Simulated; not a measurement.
# Calculated records

### Li(110)/SiO2(001) interface (160 atoms): geometry optimisation

The cell holds 160 atoms: 40 Li, 40 Si and 80 O. Its edges and angles: a = 15.068 Å, b = 11.820 Å, c = 20.763 Å, α = 90.0°, β = 90.0°, γ = 101.3°. It derives from Li and SiO2. bcc Li(110), 2 repeat layers, 20 surface cells, strained -0.86 and +1.53 %; rutile SiO2(001), 2 layers, 10 cells, +0.00 and +0.00 %; outer planes 2.29 A apart, 12 A of vacuum above, displaced by a Gaussian of 0.02 A; then relaxed. Regions: Li, 40 atoms (40 Li); SiO2, 120 atoms (40 Si and 80 O). Vacuum lies along c.

| Item | Value |
| --- | --- |
| method | Kohn-Sham DFT, RPBE, PAW (set soft_2), plane waves |
| program | unnamed code |
| settings of one run | cutoff 420 eV, 1×1×1 k-mesh, Gaussian occupations, smearing width 0.025 eV, threads 4, repeats 1×1×1 |
| cost | 3 runs, 37 min in all on 4 threads of Arm Neoverse V2, shared host (the runs of this entry) |
| notes | One k-point samples the zone, so gaps and level spacings can miss the band edges. The program’s warnings: xc potential rough in thin density. The host structure and its lattice constant were typed by rule, without a check against the phase diagram. |
| energy change in the relaxation | -501.7 meV/atom |
| r.m.s. displacement | 1.628 Å |
| largest displacement | 3.278 Å |
| free energy per atom | -496.3227 eV/atom |
| r.m.s. force component | 0.00812 eV/Å |
| spacing of highest filled and lowest empty level | 0.3162 eV |
| wall time of the 3 DFT runs | 37 min |

Relaxation lowers the energy by 502 meV/atom and moves atoms by 1.6 Å r.m.s.; the r.m.s. force component goes from 1.6 to 0.0081 eV/Å. By the final cutoffs 46 of 208 bonded pairs parted and 38 joined. So large a gain means that the built structure is unstable at this level: the end is another structure, not the start's nearby minimum. First to last step the energy falls by 80.268 eV; the largest move, 3.28 Å, is that of O43.

[Hosts, paths, dates, database ids (printed as entryN), source tags and the programs' standing remarks are cut or masked in the printed files.]
